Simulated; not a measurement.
**Simulated STM of Cr monolayer on Ni(100), started antiferromagnetic**

Aim: Tersoff-Hamann images and vacuum spectra of Cr monolayer on Ni(100), started antiferromagnetic.

Calculated with an electronic-structure code; plane-wave DFT, PBE, built-in PAW, in the first sound run; inputs show where later runs differ.

This is a report of a sequence of runs, with most program output left out.

**1. Set-up**

The cell holds 10 atoms: 8 Ni and 2 Cr. Cell: a = 3.520 Å, b = 3.520 Å, c = 24.040 Å, α = 90.0°, β = 90.0°, γ = 90.0°. Vacuum lies along c.

As a file:

```cif
data_structure
_symmetry_space_group_name_H-M 'P 1'
_symmetry_Int_Tables_number 1
_cell_length_a 3.5200
_cell_length_b 3.5200
_cell_length_c 24.0400
_cell_angle_alpha 90.000
_cell_angle_beta 90.000
_cell_angle_gamma 90.000
_cell_volume 297.87
loop_
_atom_site_label
_atom_site_type_symbol
_atom_site_fract_x
_atom_site_fract_y
_atom_site_fract_z
_atom_site_occupancy
Ni1 Ni 0.00000 0.00000 0.35358 1
Ni2 Ni 0.50000 0.50000 0.35358 1
Ni3 Ni 0.00000 0.50000 0.42679 1
Ni4 Ni 0.50000 0.00000 0.42679 1
Ni5 Ni 0.00000 0.00000 0.50000 1
Ni6 Ni 0.50000 0.50000 0.50000 1
Ni7 Ni 0.00000 0.50000 0.57321 1
Ni8 Ni 0.50000 0.00000 0.57321 1
Cr9 Cr 0.00000 0.00000 0.64642 1
Cr10 Cr 0.50000 0.50000 0.64642 1
```

**2. Relaxation**

The structure is relaxed first, because levels and dipoles at a surface follow the positions of the outer atoms.

The input, input.yaml:

```yaml
crystal:
  lattice:
    - [3.52, 0.0, 0.0]
    - [0.0, 3.52, 0.0]
    - [0.0, 0.0, 24.04]
  atoms:
    - { symbol: Ni, position: [0.0, 0.0, 0.353577371], spin: 0.7 }
    - { symbol: Ni, position: [0.5, 0.5, 0.353577371], spin: 0.7 }
    - { symbol: Ni, position: [0.0, 0.5, 0.4267886855], spin: 0.7 }
    - { symbol: Ni, position: [0.5, 0.0, 0.4267886855], spin: 0.7 }
    - { symbol: Ni, position: [0.0, 0.0, 0.5], spin: 0.7 }
    - { symbol: Ni, position: [0.5, 0.5, 0.5], spin: 0.7 }
    - { symbol: Ni, position: [0.0, 0.5, 0.5732113145], spin: 0.7 }
    - { symbol: Ni, position: [0.5, 0.0, 0.5732113145], spin: 0.7 }
    - { symbol: Cr, position: [0.0, 0.0, 0.646422629], spin: 3.0 }
    - { symbol: Cr, position: [0.5, 0.5, 0.646422629], spin: -3.0 }
magnetization:
  spin_polarized: true
kpoints:
  mp_grid: { grid: [8, 8, 1] }
hamiltonian:
  xc: pbe
scf:
  occupations: { method: fermi_dirac, width: 0.1 }
  convergence: { dr2_threshold: 1.0e-08 }
efield:
  axis: 3
  dipole_correction: true
  ramp_position: 0.97
  ramp_width: 0.06
relax:
  f_tol: 0.015
  max_steps: 90
  constraints: [{ sites: [0, 1, 2, 3] }]
output:
  write_potential: true
  write_density: true
  volumetric_format: npy
```

Launch:

```console
> dft run input.yaml --threads 4 --pin off --max-ram 12288MiB --backend cpu --events-out ev --progress --plain --runs-dir out
```

Elapsed: 4.2 min, on 4 threads of Arm Neoverse V1, shared host; peak memory 1.4 GiB; 17 min of CPU time.

Relaxation path:

| step | energy less that of the first step (eV) | largest force component (eV/Å) |
| --- | --- | --- |
| 1 | 0.0000 | 0.5217 |
| 2 | -0.0309 | 0.3047 |
| 3 | -0.0479 | 0.0474 |
| 4 | -0.0481 | 0.0218 |
| 5 | -0.0482 | 0.0034 |
| 6 | -0.0482 | 0.0003 |
| 7 | -0.0482 | 0.0001 |

Forces are held to the 8 operations that the run works with; a distortion that breaks them can't arise in this run.

The atoms that moved most (Å):

| atom | dx | dy | dz | length |
| --- | --- | --- | --- | --- |
| Cr10 | 0.000 | 0.000 | 0.112 | 0.112 |
| Cr9 | 0.000 | 0.000 | 0.106 | 0.106 |
| Ni7 | 0.000 | 0.000 | 0.013 | 0.013 |
| Ni8 | 0.000 | 0.000 | 0.013 | 0.013 |
| Ni6 | 0.000 | 0.000 | 0.005 | 0.005 |

Numbers from this step:

| Quantity | Value |
| --- | --- |
| energy at zero smearing | -53469.0642 eV |
| total moment | 4.676 μB |
| work function, upper face | 4.913 eV |
| work function, lower face | 4.890 eV |
| dipole along the normal | -0.001613 e·Å |
| step between the vacuum levels | 0.02356 eV |

Site moment by atom:

| atom | site moment (μB) |
| --- | --- |
| Ni1 | 0.79 |
| Ni2 | 0.75 |
| Ni3 | 0.70 |
| Ni4 | 0.70 |
| Ni5 | 0.60 |
| Ni6 | 0.61 |
| Ni7 | 0.37 |
| Ni8 | 0.37 |
| Cr9 | 2.52 |
| Cr10 | -2.48 |

The relaxation took 7 steps and lowered the energy by 0.048 eV; the largest force on the free atoms ends at 1.0e-4 eV/Å.

The work function of the upper face is 4.91 eV.

**3. Images and spectra**

This step: plane-wave DFT, PBE, built-in PAW; Tersoff-Hamann images.

In the Tersoff-Hamann model the current follows the density of the states between the Fermi level and the bias, at the tip's place. That density is a faint tail, so the mesh is dense, empty bands are added and converged tightly, and narrow windows give the spectrum.

The input, input.yaml:

```yaml
crystal:
  lattice:
    - [3.52, 0.0, 0.0]
    - [0.0, 3.52, 0.0]
    - [0.0, 0.0, 24.04]
  atoms:
    - { symbol: Ni, position: [0.0, 0.0, 0.353577371], spin: 0.7 }
    - { symbol: Ni, position: [0.5, 0.5, 0.353577371], spin: 0.7 }
    - { symbol: Ni, position: [0.0, 0.5, 0.4267886855], spin: 0.7 }
    - { symbol: Ni, position: [0.5, 0.0, 0.4267886855], spin: 0.7 }
    - { symbol: Ni, position: [0.0, 0.0, 0.499846833], spin: 0.7 }
    - { symbol: Ni, position: [0.5, 0.5, 0.5002163876], spin: 0.7 }
    - { symbol: Ni, position: [0.0, 0.5, 0.573732524], spin: 0.7 }
    - { symbol: Ni, position: [0.5, 0.0, 0.573732524], spin: 0.7 }
    - { symbol: Cr, position: [0.0, 0.0, 0.6508383904], spin: 3.0 }
    - { symbol: Cr, position: [0.5, 0.5, 0.6510813082], spin: -3.0 }
magnetization:
  spin_polarized: true
kpoints:
  mp_grid: { grid: [18, 18, 1] }
hamiltonian:
  xc: pbe
scf:
  occupations: { method: fermi_dirac, width: 0.05 }
  convergence: { dr2_threshold: 1.0e-09 }
  n_extra_bands: 22
efield:
  axis: 3
  dipole_correction: true
  ramp_position: 0.97
  ramp_width: 0.06
output:
  band_densities:
    - { e_range: [-0.2, 0] }
    - { e_range: [-0.7, 0] }
    - { e_range: [-1.5, 0] }
    - { e_range: [0, 0.2] }
    - { e_range: [0, 0.7] }
    - { e_range: [0, 1.5] }
    - { e_range: [-2.0, -1.8] }
    - { e_range: [-1.8, -1.6] }
    - { e_range: [-1.6, -1.4] }
    - { e_range: [-1.4, -1.2] }
    - { e_range: [-1.2, -1.0] }
    - { e_range: [-1.0, -0.8] }
    - { e_range: [-0.8, -0.6] }
    - { e_range: [-0.6, -0.4] }
    - { e_range: [-0.4, -0.2] }
    - { e_range: [0.2, 0.4] }
    - { e_range: [0.4, 0.6] }
    - { e_range: [0.6, 0.8] }
    - { e_range: [0.8, 1.0] }
    - { e_range: [1.0, 1.2] }
    - { e_range: [1.2, 1.4] }
    - { e_range: [1.4, 1.6] }
    - { e_range: [1.6, 1.8] }
    - { e_range: [1.8, 2.0] }
  band_residual_tolerance: 0.0001
  dos: { projected: true, e_range: [-5, 4] }
  write_potential: true
  write_density: true
  volumetric_format: npy
```

Elapsed: 4.9 min, on 4 threads; peak memory 3.6 GiB.

This step gave:

| Property | Result |
| --- | --- |
| energy at zero smearing | -53469.0661 eV |
| total moment | 4.912 μB |
| work function, upper face | 4.931 eV |
| work function, lower face | 4.907 eV |
| dipole along the normal | -0.001577 e·Å |
| decay constant at -0.2 V | 1.151 Å⁻¹ |
| decay constant at -0.7 V | 1.187 Å⁻¹ |
| decay constant at -1.5 V | 1.209 Å⁻¹ |
| decay constant at +0.2 V | 1.172 Å⁻¹ |
| decay constant at +0.7 V | 1.115 Å⁻¹ |
| decay constant at +1.5 V | 1.130 Å⁻¹ |
| step between the vacuum levels | 0.02302 eV |

Tip height over the top atom over a1 and a2. Constant current at the density 5.604e-07 e/Å^3, sample bias +0.2 V, tip polarisation 0.4 along the up spin.

Values in Å, 12 rows by 16 columns, each cell a mean:
```
5.019 5.018 5.016 5.013 5.009 5.005 5.002 5.000 5.000 5.001 5.003 5.006 5.010 5.014 5.017 5.018
5.016 5.015 5.013 5.010 5.006 5.002 4.998 4.997 4.996 4.997 5.000 5.003 5.008 5.011 5.014 5.016
5.012 5.011 5.008 5.005 5.000 4.997 4.993 4.991 4.991 4.992 4.995 4.998 5.002 5.006 5.010 5.011
5.007 5.006 5.003 5.000 4.995 4.991 4.987 4.985 4.985 4.985 4.989 4.992 4.997 5.001 5.004 5.006
5.003 5.001 4.999 4.995 4.990 4.986 4.982 4.980 4.979 4.980 4.984 4.987 4.992 4.996 5.000 5.002
5.001 4.999 4.997 4.993 4.988 4.984 4.979 4.977 4.976 4.977 4.981 4.985 4.990 4.994 4.998 5.000
5.002 5.000 4.997 4.994 4.989 4.984 4.980 4.978 4.977 4.979 4.982 4.986 4.991 4.995 4.999 5.001
5.005 5.003 5.001 4.997 4.992 4.988 4.984 4.982 4.981 4.983 4.986 4.989 4.994 4.998 5.002 5.004
5.009 5.008 5.006 5.003 4.997 4.994 4.990 4.988 4.988 4.988 4.992 4.995 4.999 5.003 5.007 5.009
5.014 5.013 5.011 5.008 5.004 5.000 4.996 4.994 4.993 4.995 4.997 5.001 5.005 5.009 5.012 5.014
5.018 5.017 5.015 5.012 5.008 5.004 5.000 4.999 4.998 4.999 5.002 5.005 5.009 5.013 5.016 5.017
5.019 5.019 5.016 5.014 5.010 5.006 5.003 5.001 5.001 5.002 5.004 5.007 5.011 5.014 5.017 5.019
```
Columns: a1 from 0 to 0.958; rows upwards: a2 from 0 to 0.958.

Tip height over the top atom over a1 and a2. Constant current at the density 8.607e-04 e/Å^3, sample bias +1.5 V.

Ten even steps from '0' (2.957 Å) to '9' (3.047 Å):
```
666554332100000123345566
665554332111011123345556
555554433222122233445555
555544443333333334444555
444444444444444444444444
333444555555555555544433
233344556666666665544333
222334566777777766543322
111234567788888776543211
001234567889998876543210
001234567899999876543210
000134567899999876543100
001234567899999876543210
001234567889998876543210
111234567788888776543211
222334566777777766543322
233344556666666665544333
333444555555555555544433
444444444444444444444444
555544443333333334444555
555554433222122233445555
665554332111011123345556
666554332100000123345566
666554322100000122345566
```
Columns: a1 from 0 to 0.958; rows upwards: a2 from 0 to 0.958.

Tip height over the top atom over a1 and a2. Constant current at the density 9.108e-04 e/Å^3, sample bias -0.7 V.

Values in Å, 12 rows by 16 columns, each cell a mean:
```
3.013 3.012 3.010 3.006 3.002 2.999 2.996 2.994 2.994 2.995 2.997 3.000 3.004 3.007 3.011 3.012
3.010 3.009 3.007 3.004 3.001 2.998 2.996 2.995 2.995 2.995 2.997 2.999 3.002 3.005 3.008 3.009
3.005 3.004 3.003 3.001 2.999 2.998 2.997 2.996 2.996 2.996 2.997 2.999 3.000 3.002 3.003 3.004
2.999 2.999 2.999 2.998 2.998 2.998 2.998 2.998 2.999 2.998 2.998 2.998 2.999 2.998 2.999 2.999
2.995 2.995 2.996 2.997 2.997 2.998 2.999 2.999 3.000 2.999 2.999 2.998 2.997 2.996 2.995 2.995
2.994 2.994 2.994 2.996 2.997 2.999 3.000 3.001 3.001 3.000 2.999 2.998 2.997 2.995 2.994 2.994
2.995 2.995 2.995 2.996 2.997 2.998 2.999 3.000 3.000 3.000 2.999 2.998 2.997 2.996 2.994 2.995
2.997 2.997 2.997 2.998 2.998 2.998 2.998 2.999 2.999 2.999 2.998 2.998 2.998 2.998 2.997 2.997
3.002 3.002 3.001 3.000 2.999 2.998 2.998 2.998 2.998 2.998 2.998 2.998 2.999 3.000 3.001 3.002
3.007 3.007 3.005 3.003 3.000 2.998 2.997 2.996 2.996 2.996 2.997 2.999 3.001 3.003 3.005 3.007
3.012 3.011 3.008 3.005 3.002 2.999 2.996 2.994 2.994 2.995 2.997 2.999 3.003 3.006 3.009 3.011
3.014 3.013 3.010 3.007 3.002 2.999 2.996 2.994 2.993 2.995 2.997 3.000 3.004 3.008 3.011 3.013
```
Columns: a1 from 0 to 0.958; rows upwards: a2 from 0 to 0.958.

Tip height over the top atom over a1 and a2. Constant current at the density 9.143e-04 e/Å^3, sample bias -0.7 V, tip polarisation 0.4 along the up spin.

Ten even steps from '_' (2.95 Å) to '@' (3.06 Å):
```
@@@@@@@@%%##****++====------====++****##%%@@@@@@
@@@@@@%%%%##**++++==----------==++++**##%%%%@@@@
@@@@%%%%####**++====----------====++**####%%%%@@
%%%%%%####**++++==------::------==++++**####%%%%
########**++++==----::::::::::----==++++**######
##******++++==----::::::..::::::----==++++******
****++++++==----::::..........::::----==++++++**
++++++====----::::......__......::::----====++++
========----::::....__________....::::----======
====------::::....______________....::::------==
----------::::....______________....::::--------
--------::::....__________________....::::------
----------::::....______________....::::--------
====------::::....______________....::::------==
========----::::....__________....::::----======
++++++====----::::......__......::::----====++++
****++++++==----::::..........::::----==++++++**
##******++++==----::::::..::::::----==++++******
########**++++==----::::::::::----==++++**######
%%%%%%####**++++==------::------==++++**####%%%%
@@@@%%%%####**++====----------====++**####%%%%@@
@@@@@@%%%%##**++++==----------==++++**##%%%%@@@@
@@@@@@@@%%##****++====------====++****##%%@@@@@@
@@@@@@@@%%####**++====------====++**####%%@@@@@@
```
Columns: a1 from 0 to 0.958; rows upwards: a2 from 0 to 0.958.

Density over a1 and a2. Constant height 5 Å over the top atom, sample bias -1.5 V.

Values in units of 1e-6 e/Å³, 12 rows by 16 columns, each cell a mean:
```
 9.9  9.9  9.9  9.9  9.9 10.0 10.0 10.0 10.0 10.0 10.0  9.9  9.9  9.9  9.9  9.9
 9.9  9.9  9.9  9.9  9.9  9.9  9.9  9.9 10.0  9.9  9.9  9.9  9.9  9.9  9.9  9.9
 9.9  9.9  9.9  9.9  9.9  9.9  9.9  9.9  9.9  9.9  9.9  9.9  9.9  9.9  9.9  9.9
10.0  9.9  9.9  9.9  9.9  9.9  9.9  9.9  9.9  9.9  9.9  9.9  9.9  9.9  9.9 10.0
10.0 10.0  9.9  9.9  9.9  9.9  9.9  9.9  9.8  9.9  9.9  9.9  9.9  9.9 10.0 10.0
10.0 10.0 10.0  9.9  9.9  9.9  9.9  9.8  9.8  9.8  9.9  9.9  9.9  9.9 10.0 10.0
10.0 10.0 10.0  9.9  9.9  9.9  9.9  9.8  9.8  9.8  9.9  9.9  9.9  9.9 10.0 10.0
10.0 10.0  9.9  9.9  9.9  9.9  9.9  9.9  9.9  9.9  9.9  9.9  9.9  9.9 10.0 10.0
 9.9  9.9  9.9  9.9  9.9  9.9  9.9  9.9  9.9  9.9  9.9  9.9  9.9  9.9  9.9  9.9
 9.9  9.9  9.9  9.9  9.9  9.9  9.9  9.9  9.9  9.9  9.9  9.9  9.9  9.9  9.9  9.9
 9.9  9.9  9.9  9.9  9.9  9.9 10.0 10.0 10.0 10.0 10.0  9.9  9.9  9.9  9.9  9.9
 9.9  9.9  9.9  9.9  9.9 10.0 10.0 10.0 10.0 10.0 10.0 10.0  9.9  9.9  9.9  9.9
```
Columns: a1 from 0 to 0.958; rows upwards: a2 from 0 to 0.958.

Table of local density of states 4 A over the top atom by energy, zero at the Fermi level; values in e/(Å³ eV):

| energy (eV) | mean over the cell | over the first top atom | over the second top atom | over Cr (atom 9) | over Ni (atom 7) |
| --- | --- | --- | --- | --- | --- |
| -1.90 | 4.8e-6 | 3.7e-6 | 5.2e-6 | 3.7e-6 | 5.1e-6 |
| -1.70 | 8.9e-6 | 9.5e-6 | 7.2e-6 | 9.5e-6 | 9.3e-6 |
| -1.50 | 1.1e-5 | 1.0e-5 | 1.1e-5 | 1.0e-5 | 1.2e-5 |
| -1.30 | 2.2e-5 | 1.9e-5 | 2.3e-5 | 1.9e-5 | 2.3e-5 |
| -1.10 | 2.9e-5 | 2.7e-5 | 2.7e-5 | 2.7e-5 | 3.1e-5 |
| -0.90 | 3.8e-5 | 3.5e-5 | 3.7e-5 | 3.5e-5 | 4.0e-5 |
| -0.70 | 8.5e-5 | 8.5e-5 | 8.3e-5 | 8.5e-5 | 8.7e-5 |
| -0.50 | 2.0e-4 | 2.1e-4 | 2.0e-4 | 2.1e-4 | 2.0e-4 |
| -0.30 | 1.4e-4 | 1.5e-4 | 1.4e-4 | 1.5e-4 | 1.4e-4 |
| -0.10 | 5.1e-5 | 4.9e-5 | 5.3e-5 | 4.9e-5 | 5.2e-5 |
| 0.10 | 3.2e-5 | 3.1e-5 | 3.3e-5 | 3.1e-5 | 3.2e-5 |
| 0.30 | 7.1e-5 | 7.3e-5 | 7.0e-5 | 7.3e-5 | 7.1e-5 |
| 0.50 | 1.3e-4 | 1.3e-4 | 1.3e-4 | 1.3e-4 | 1.3e-4 |
| 0.70 | 9.7e-5 | 1.0e-4 | 1.0e-4 | 1.0e-4 | 9.3e-5 |
| 0.90 | 6.0e-5 | 5.5e-5 | 7.6e-5 | 5.5e-5 | 5.5e-5 |
| 1.10 | 2.8e-5 | 3.3e-5 | 2.7e-5 | 3.3e-5 | 2.6e-5 |
| 1.30 | 2.8e-5 | 2.5e-5 | 3.4e-5 | 2.5e-5 | 2.7e-5 |
| 1.50 | 3.8e-5 | 3.6e-5 | 3.7e-5 | 3.6e-5 | 4.0e-5 |
| 1.70 | 8.3e-5 | 7.6e-5 | 8.8e-5 | 7.6e-5 | 8.4e-5 |
| 1.90 | 1.1e-4 | 1.0e-4 | 1.4e-4 | 1.0e-4 | 1.1e-4 |

Spin polarisation of the vacuum states at 4 A against energy, zero at the Fermi level:

| energy (eV) | mean over the cell | over the first top atom | over the second top atom | over Cr (atom 9) | over Ni (atom 7) |
| --- | --- | --- | --- | --- | --- |
| -1.90 | 0.233 | 0.0457 | 0.364 | 0.0457 | 0.235 |
| -1.70 | -0.00799 | -0.0966 | 0.170 | -0.0966 | -0.0305 |
| -1.50 | -0.230 | -0.461 | -0.0635 | -0.461 | -0.213 |
| -1.30 | -0.0312 | -0.240 | 0.126 | -0.240 | -0.0221 |
| -1.10 | 0.246 | 0.0394 | 0.439 | 0.0394 | 0.251 |
| -0.90 | -0.129 | -0.183 | -0.136 | -0.183 | -0.102 |
| -0.70 | -0.162 | -0.0805 | -0.253 | -0.0805 | -0.157 |
| -0.50 | 0.329 | 0.457 | 0.199 | 0.457 | 0.326 |
| -0.30 | -0.246 | -0.0729 | -0.413 | -0.0729 | -0.252 |
| -0.10 | -0.381 | -0.243 | -0.495 | -0.243 | -0.389 |
| 0.10 | -0.114 | 0.143 | -0.353 | 0.143 | -0.116 |
| 0.30 | 0.241 | 0.432 | 0.0311 | 0.432 | 0.247 |
| 0.50 | 0.0953 | 0.428 | -0.227 | 0.428 | 0.0936 |
| 0.70 | -0.282 | 0.148 | -0.677 | 0.148 | -0.300 |
| 0.90 | -0.406 | 0.178 | -0.797 | 0.178 | -0.427 |
| 1.10 | 0.0948 | 0.581 | -0.530 | 0.581 | 0.109 |
| 1.30 | -0.343 | 0.234 | -0.824 | 0.234 | -0.300 |
| 1.50 | -0.0294 | 0.371 | -0.453 | 0.371 | -0.0161 |
| 1.70 | 0.0527 | 0.210 | -0.0378 | 0.210 | 0.0304 |
| 1.90 | 0.571 | 0.326 | 0.746 | 0.326 | 0.572 |

States from 0 to 1.5 eV. Table of planar mean of the window's density by height over the top atom:

| height over the top atom (Å) | planar mean of the window's density (e/Å³) |
| --- | --- |
| 1.50 | 0.0192 |
| 1.75 | 0.0121 |
| 2.00 | 0.00739 |
| 2.25 | 0.00439 |
| 2.50 | 0.00257 |
| 2.75 | 0.00149 |
| 3.00 | 8.6e-4 |
| 3.25 | 4.9e-4 |
| 3.50 | 2.8e-4 |
| 3.75 | 1.6e-4 |
| 4.00 | 9.2e-5 |
| 4.25 | 5.2e-5 |
| 4.50 | 3.0e-5 |
| 4.75 | 1.7e-5 |
| 5.00 | 9.4e-6 |
| 5.25 | 5.3e-6 |
| 5.50 | 3.0e-6 |
| 5.75 | 1.7e-6 |
| 6.00 | 9.5e-7 |
| 6.25 | 5.4e-7 |
| 6.50 | 3.1e-7 |
| 6.75 | 1.8e-7 |

Projected DOS per atom over height of the atomic layer and energy from the Fermi level. Layers: Ni2 Ni2 Ni2 Ni2 Cr2 from below.

Values in states/eV, 22 rows by 5 columns, each cell a mean:
```
0.09 0.09 0.13 0.12 0.34
0.10 0.13 0.17 0.17 0.57
0.13 0.14 0.16 0.19 0.70
0.16 0.17 0.15 0.24 1.47
0.18 0.22 0.19 0.35 3.80
0.21 0.23 0.19 0.39 1.97
0.26 0.29 0.22 0.37 1.20
0.33 0.32 0.32 0.29 1.01
0.67 0.56 0.60 0.40 0.85
1.90 1.77 1.69 1.30 1.02
2.53 1.48 1.90 2.15 1.78
3.69 3.01 2.98 2.92 2.30
3.91 2.45 2.12 2.54 1.94
3.10 2.47 2.76 2.41 1.62
2.43 1.85 2.44 2.12 1.31
2.34 2.55 2.68 2.33 1.25
1.45 1.83 1.56 1.97 0.86
1.25 2.04 1.80 2.44 1.15
0.93 1.68 1.26 1.56 0.58
0.65 1.58 1.39 1.03 0.45
0.43 0.88 0.91 0.65 0.31
0.25 0.41 0.50 0.34 0.18
```
Columns: height of the atomic layer (Å) from 8.5 to 15.6; rows upwards: energy from the Fermi level (eV) from -4.97 to 3.92.

Spin density in the ca plane at fractional y = 0.000, with atoms of Ni and Cr within 0.2 Å of it.

Values in e/Å³, 5 rows by 16 columns, each cell a mean:
```
0.0 0.3 0.3 0.0 0.0 0.4 0.0 0.0 0.5 0.9 0.0 0.0 0.0 0.0 0.0 0.0
0.0 0.0 0.0 0.2 0.1 0.0 0.0 0.1 0.0 0.1 0.0 0.0 0.0 0.0 0.0 0.0
0.0 0.0 0.0 1.0 0.2 0.0 0.1 0.6 0.0 0.0 0.0 0.0 0.0 0.0 0.0 0.0
0.0 0.0 0.0 0.0 0.0 0.0 0.0 0.0 0.1 0.1 0.0 0.0 0.0 0.0 0.0 0.0
0.0 0.5 0.6 0.0 0.0 0.8 0.0 0.0 0.8 1.5 0.1 0.0 0.0 0.0 0.0 0.0
```
Columns run along c (16.0 Å, from fractional 0.28 to 0.95 of the cell), rows up along a (3.5 Å). Atoms in or near the plane, at fractional coordinates: Ni at (0.35, 0.00), Ni at (0.43, 0.50), Ni at (0.50, 0.00), Ni at (0.57, 0.50), Cr at (0.65, 0.00).

(Continued in part 2 of 3.)

[Logs are printed without paths, hosts, clocks, repeated set-up lines and the standing remarks that a program may print on its own settings, such as how far it seeks lower states.]

[Hosts, paths, dates, database ids (printed as entryN), source tags and the programs' standing remarks are cut or masked in the printed files.]
